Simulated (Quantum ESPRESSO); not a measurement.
# 1T-SnS2, 3 layers, AA stacking, stepped through the field along the normal, part 2 of 4

What law, if any, do the results for 1T-SnS2, 3 layers, AA stacking follow against the field along the normal?

Quantum ESPRESSO 7.5; plane-wave DFT, PBE, GBRV ultrasoft pseudopotentials.

So far. Step 2 (Variable-cell relaxation of the reference):  The last row is no step: it is a fresh SCF in the final cell with a new plane-wave basis, +32 meV from the row before, a sign that the cell is biased by the basis (Pulay stress).

**3. Ground state, 0 V/Å**

The self-consistent run of this member.

Level of this step: plane-wave DFT, PBE, GBRV ultrasoft pseudopotentials (Quantum ESPRESSO 7.5).

File m0.scf.in:

```
&control
  prefix = 'm0.scf'
  outdir = './out'
  pseudo_dir = './pseudo'
  calculation = 'scf'
  tprnfor = .true.
  tefield = .true.
  dipfield = .true.
/
&system
  ibrav = 0
  nat = 9
  ntyp = 2
  ecutwfc = 40
  ecutrho = 200
  occupations = 'smearing'
  smearing = 'fd'
  degauss = 0.002
  edir = 3
  emaxpos = 0.97
  eopreg = 0.04
  eamp = 0.0
  nbnd = 45
/
&electrons
  conv_thr = 1e-09
  mixing_beta = 0.4
  electron_maxstep = 120
  mixing_mode = 'plain'
/
ATOMIC_SPECIES
  S   32.0600  s_pbe_v1.4.uspp.F.UPF
  Sn  118.7100  sn_pbe_v1.4.uspp.F.UPF
CELL_PARAMETERS angstrom
  3.64889816400000 0.00000000000000 0.00000000000000
  -1.82444908200000 3.16003850600000 0.00000000000000
  0.00000000000000 0.00000000000000 28.84550052800000
ATOMIC_POSITIONS crystal
  S   0.666666666700 0.333333333300 0.244507937000
  Sn  0.000000000000 0.000000000000 0.296142399000
  S   0.333333333300 0.666666666700 0.347692025700
  S   0.666666666700 0.333333333300 0.448455133300
  Sn  0.000000000000 0.000000000000 0.500000000000
  S   0.333333333300 0.666666666700 0.551544866700
  S   0.666666666700 0.333333333300 0.652307974300
  Sn  0.000000000000 0.000000000000 0.703857601000
  S   0.333333333300 0.666666666700 0.755492063000
K_POINTS automatic
  12 12 1 0 0 0
```

Started as:

```
$ OMP_NUM_THREADS=1 mpirun -n 4 pw.x -nk 4 -in m0.scf.in > m0.scf.out
```

Log:

```text
[banner, memory and clock lines left out]
Program PWSCF v.7.5 starts
[citation notice left out]

[...]
bravais-lattice index     =            0
     lattice parameter (alat)  =       6.8954  a.u.
     unit-cell volume          =    2244.5475 (a.u.)^3
     number of atoms/cell      =            9
     number of atomic types    =            2
     number of electrons       =        78.00
     number of Kohn-Sham states=           45
     kinetic-energy cutoff     =      40.0000  Ry
     charge density cutoff     =     200.0000  Ry
     scf convergence threshold =      1.0E-09
     mixing beta               =       0.4000
     number of iterations used =            8  plain     mixing
     Exchange-correlation=  SLA  PW   PBX  PBC
                           (   1   4   3   4   0   0   0)

[...]
PseudoPot. # 1 for S  read from file:
     ./pseudo/s_pbe_v1.4.uspp.F.UPF
     Pseudo is Ultrasoft + core correction, Zval =  6.0
     Generated by new atomic code, or converted to UPF format
     Using radial grid of  907 points,  6 beta functions with:
                l(1) =   0
                l(2) =   0
                l(3) =   1
                l(4) =   1
                l(5) =   2
                l(6) =   2
     Q(r) pseudized with  8 coefficients,  rinner =    1.300   1.300   1.300
                                                       1.300   1.300

     PseudoPot. # 2 for Sn read from file:
     ./pseudo/sn_pbe_v1.4.uspp.F.UPF
     Pseudo is Ultrasoft + core correction, Zval = 14.0
     Generated by new atomic code, or converted to UPF format
     Using radial grid of  891 points,  6 beta functions with:
                l(1) =   0
                l(2) =   0
                l(3) =   1
                l(4) =   1
                l(5) =   2
                l(6) =   2
     Q(r) pseudized with  8 coefficients,  rinner =    1.350   1.350   1.350
                                                       1.350   1.350

     atomic species   valence    mass     pseudopotential
     S                 6.00    32.06000     S ( 1.00)
     Sn               14.00   118.71000     Sn( 1.00)

     No symmetry found

[...]
number of k points=    74  Fermi-Dirac smearing, width (Ry)=  0.0020
[...]
Dense  grid:   107237 G-vectors     FFT dimensions: (  32,  32, 250)

     Smooth grid:    76515 G-vectors     FFT dimensions: (  27,  27, 225)

     Initial potential from superposition of free atoms

     starting charge      74.9996, renormalised to      78.0000

     negative rho (up, down):  1.752E-04 0.000E+00

     Adding external electric field

     Computed dipole along edir(3) :
        Dipole               -0.0000 Ry au,         -0.0000 Debye
        Dipole field         -0.0000 Ry au,

        Potential amp.        0.0000 Ry
        Total length         52.3297 bohr

     Starting wfcs are   51 randomized atomic wfcs

     per-process dynamical memory:   201.4 Mb

     Self-consistent Calculation

     iteration #  1     ecut=    40.00 Ry     beta= 0.40
     Davidson diagonalization with overlap
     ethr =  1.00E-02,  avg # of iterations =  3.0

     negative rho (up, down):  5.660E-07 0.000E+00

     Adding external electric field

     Computed dipole along edir(3) :
        Dipole                0.0020 Ry au,          0.0050 Debye
        Dipole field          0.0000 Ry au,

        Potential amp.       -0.0011 Ry
        Total length         52.3297 bohr

     total energy              =    -622.18937780 Ry
     estimated scf accuracy    <       1.62681737 Ry

     iteration #  2     ecut=    40.00 Ry     beta= 0.40
[...]
Dipole               -0.0016 Ry au,         -0.0041 Debye
[...]
total energy              =    -622.50960381 Ry
     estimated scf accuracy    <       0.23492107 Ry

     iteration #  3     ecut=    40.00 Ry     beta= 0.40
[...]
negative rho (up, down):  3.669E-08 0.000E+00

[...]
Dipole                0.0072 Ry au,          0.0183 Debye
[...]
total energy              =    -622.53645047 Ry
     estimated scf accuracy    <       0.02862638 Ry

     iteration #  4     ecut=    40.00 Ry     beta= 0.40
[...]
negative rho (up, down):  3.582E-07 0.000E+00

[...]
Dipole               -0.0043 Ry au,         -0.0109 Debye
[...]
total energy              =    -622.53977154 Ry
     estimated scf accuracy    <       0.02304504 Ry

     iteration #  5     ecut=    40.00 Ry     beta= 0.40
[...]
negative rho (up, down):  1.930E-05 0.000E+00

[...]
Dipole                0.0063 Ry au,          0.0161 Debye
[...]
total energy              =    -622.54148240 Ry
     estimated scf accuracy    <       0.00654177 Ry

     iteration #  6     ecut=    40.00 Ry     beta= 0.40
[...]
negative rho (up, down):  2.992E-05 0.000E+00

[...]
Dipole               -0.0134 Ry au,         -0.0341 Debye
[...]
total energy              =    -622.54210171 Ry
     estimated scf accuracy    <       0.00373562 Ry

[...]
iteration # 13     ecut=    40.00 Ry     beta= 0.40
[...]
negative rho (up, down):  4.392E-05 0.000E+00

[...]
Dipole               -0.0000 Ry au,         -0.0001 Debye
[...]
total energy              =    -622.54267662 Ry
     estimated scf accuracy    <       0.00000010 Ry

     iteration # 14     ecut=    40.00 Ry     beta= 0.40
[...]
negative rho (up, down):  4.408E-05 0.000E+00

[...]
Dipole                0.0000 Ry au,          0.0001 Debye
[...]
total energy              =    -622.54267665 Ry
     estimated scf accuracy    <          6.7E-09 Ry

     iteration # 15     ecut=    40.00 Ry     beta= 0.40
[...]
negative rho (up, down):  4.415E-05 0.000E+00

[...]
Dipole               -0.0000 Ry au,         -0.0000 Debye
[...]
total energy              =    -622.54267665 Ry
     estimated scf accuracy    <          7.5E-09 Ry

     iteration # 16     ecut=    40.00 Ry     beta= 0.40
[...]
negative rho (up, down):  4.424E-05 0.000E+00

[...]
Dipole               -0.0000 Ry au,         -0.0001 Debye
[...]
End of self-consistent calculation

          k = 0.0000 0.0000 0.0000 (  9451 PWs)   bands (ev):

   -19.5008 -19.5008 -19.4953 -19.4953 -19.4952 -19.4952 -19.4584 -19.4520
   -19.4520 -19.4320 -19.4320 -19.4261 -19.4261 -19.4261 -19.4261 -12.2756
   -12.1959 -12.1380 -10.6038 -10.4501 -10.3274  -4.1048  -3.7267  -3.3269
    -0.2441   0.4062   0.7775   0.7775   0.8255   0.8255   0.8558   0.8558
     1.1084   1.1457   1.1457   1.2119   1.2119   1.2480   1.2480   3.4962
     3.9321   4.3704   5.1629   5.1987   5.2107

          k = 0.0000 0.0962 0.0000 (  9474 PWs)   bands (ev):

   -19.5048 -19.4991 -19.4991 -19.4964 -19.4908 -19.4907 -19.4552 -19.4489
   -19.4488 -19.4352 -19.4320 -19.4294 -19.4293 -19.4262 -19.4261 -12.1982
   -12.1187 -12.0611 -10.5439 -10.3925 -10.2721  -4.0872  -3.7357  -3.3757
    -0.2627   0.0859   0.2583   0.2825   0.5409   0.5588   0.5998   0.6380
     0.8312   0.9026   0.9635   1.2027   1.2149   1.2772   1.3218   3.8971
     4.1709   4.4359   5.5572   5.5970   5.6221

[...]
the Fermi energy is     2.0989 ev

!    total energy              =    -622.54267665 Ry
     estimated scf accuracy    <          8.9E-10 Ry
     smearing contrib. (-TS)   =      -0.00000000 Ry
     internal energy E=F+TS    =    -622.54267665 Ry

     The total energy is F=E-TS. E is the sum of the following terms:
     one-electron contribution =   -3071.08048948 Ry
     hartree contribution      =    1566.24423829 Ry
     xc contribution           =    -179.92740971 Ry
     ewald contribution        =    1062.22098425 Ry
     electric field correction =       0.00000000 Ry

     convergence has been achieved in  16 iterations

     negative rho (up, down):  4.424E-05 0.000E+00

     Forces acting on atoms (cartesian axes, Ry/au):

     atom    1 type  1   force =     0.00000005    0.00000009   -0.00309408
     atom    2 type  2   force =     0.00000012   -0.00000048   -0.00252941
     atom    3 type  1   force =     0.00000000    0.00000011   -0.00069361
     atom    4 type  1   force =     0.00000001    0.00000008    0.00046216
     atom    5 type  2   force =     0.00000022   -0.00000014   -0.00000454
     atom    6 type  1   force =    -0.00000001    0.00000006   -0.00045845
     atom    7 type  1   force =     0.00000000    0.00000006    0.00070001
     atom    8 type  2   force =    -0.00000042    0.00000012    0.00251833
     atom    9 type  1   force =     0.00000002    0.00000012    0.00309959

     Total force =     0.005772     Total SCF correction =     0.000089

[...]
```

Run time: 6.3 min. Hardware: 4 MPI ranks of Arm Neoverse V1, shared host; peak memory 1.3 GiB.

Numbers from this step:

```
free energy                          : -8470.1246 eV
Fermi energy                         : 2.099 eV
dipole along the normal              : -2.08e-5 e·Å
valence top, on the run's zero       : 1.355 eV
conduction bottom, on the run's zero : 2.845 eV
gap by band count                    : 1.490 eV
```

**4. Potential by pp.x, 0 V/Å**

plot_num = 11 writes the bare and Hartree potential, from which vacuum levels or, in a crystal, the mean potential are read.

File m0.pot.in:

```
&inputpp
  prefix = 'm0.scf'
  outdir = './out'
  filplot = 'm0.pot.dat'
  plot_num = 11
/
```

Started as:

```
$ OMP_NUM_THREADS=1 mpirun -n 4 pp.x -in m0.pot.in > m0.pot.out
```

Log:

```text
[banner, memory and clock lines left out]
Program POST-PROC v.7.5 starts

          URL

     ./out/m0.scf.save/

     IMPORTANT: XC functional enforced from input :
     Exchange-correlation= PBE
                           (   1   4   3   4   0   0   0)
     Any further DFT definition will be discarded
     Please, verify this is what you really want

     negative rho (up, down):  4.424E-05 0.000E+00

     Adding external electric field

     Computed dipole along edir(3) :
        Dipole               -0.0000 Ry au,         -0.0001 Debye
        Dipole field         -0.0000 Ry au,

        Potential amp.        0.0000 Ry
        Total length         52.3297 bohr

     Calling punch_plot, plot_num =  11

     Adding external electric field

     Computed dipole along edir(3) :
        Dipole               -0.0000 Ry au,         -0.0001 Debye
        Dipole field         -0.0000 Ry au,

        Potential amp.        0.0000 Ry
        Total length         52.3297 bohr

     Writing data to file  m0.pot.dat
     Message from routine chdens:
     namelist plot not found or invalid, exiting
```

It took 1.1 s on 4 MPI ranks; peak memory 0.12 GiB.

Read from the output:

| Item | Value |
| --- | --- |
| slope of the potential above | 7.40e-5 eV/Å |
| upper vacuum line continued to the top atoms, over the valence top | 6.691 eV |
| slope of the potential below | -4.00e-5 eV/Å |
| lower vacuum line continued to the bottom atoms, over the valence top | 6.691 eV |
| vacuum level at the upper face over the valence top of the mesh | 6.691 eV |
| vacuum level at the lower face over the valence top of the mesh | 6.691 eV |

The potential energy, planar mean oscillates, so the rows of the table below give means over windows of 1 Å about each position, cut where the curve ends. Its maxima inside the range that stand out by 2 % of the span (Å: eV): 7.7: -4.59, 9.3: -4.67, 11.5: 5.82, 13.6: -4.66, 15.2: -4.66, 17.3: 5.82, 19.5: -4.67, 21.1: -4.59. Its minima: 7.2: -8.63, 8.5: -12.3, 9.9: -8.65, 13.0: -8.67, 14.4: -12.3, 15.8: -8.67, 18.9: -8.65, 20.3: -12.3, 21.7: -8.63.

Electrostatic potential energy of an electron, with the sawtooth; zero at the highest filled level of the SCF mesh. The potential energy, planar mean by z; means over each step:

z (Å), potential energy, planar mean (eV) and a bar from the least value:
```
        0        6.7 ##############################
        1        6.7 ##############################
        2        6.7 ##############################
        3        6.7 ##############################
        4        6.7 ##############################
        5        6.6 ##############################
        6        4.5 ##########################
        7       -6.2 ######
        8       -7.8 ###
        9       -8.4 ##
       10       -6.7 #####
       11        3.8 #########################
       12        3.5 ########################
       13       -6.7 #####
       14       -8.6 ##
       15       -7.6 ###
       16       -6.1 ######
       17        4.5 ##########################
       18        2.3 ######################
       19       -6.8 #####
       20       -9.5 
       21       -7.0 #####
       22       -5.1 ########
       23        5.3 ############################
       24        6.6 ##############################
       25        6.7 ##############################
       26        6.7 ##############################
       27        6.7 ##############################
       28        6.7 ##############################
```

(Part 2 of 4 ends here.)

[Logs are printed without paths, hosts, clocks, repeated set-up lines and the standing remarks that a program may print on its own settings, such as how far it seeks lower states.]

[Hosts, paths, dates, database ids (printed as entryN), source tags and the programs' standing remarks are cut or masked in the printed files.]

[Maps of the electrostatic potential energy from the unnamed code leave out the sawtooth potential of an applied field or a dipole correction, so their vacuum need not be flat; planar profiles and work functions include it.]
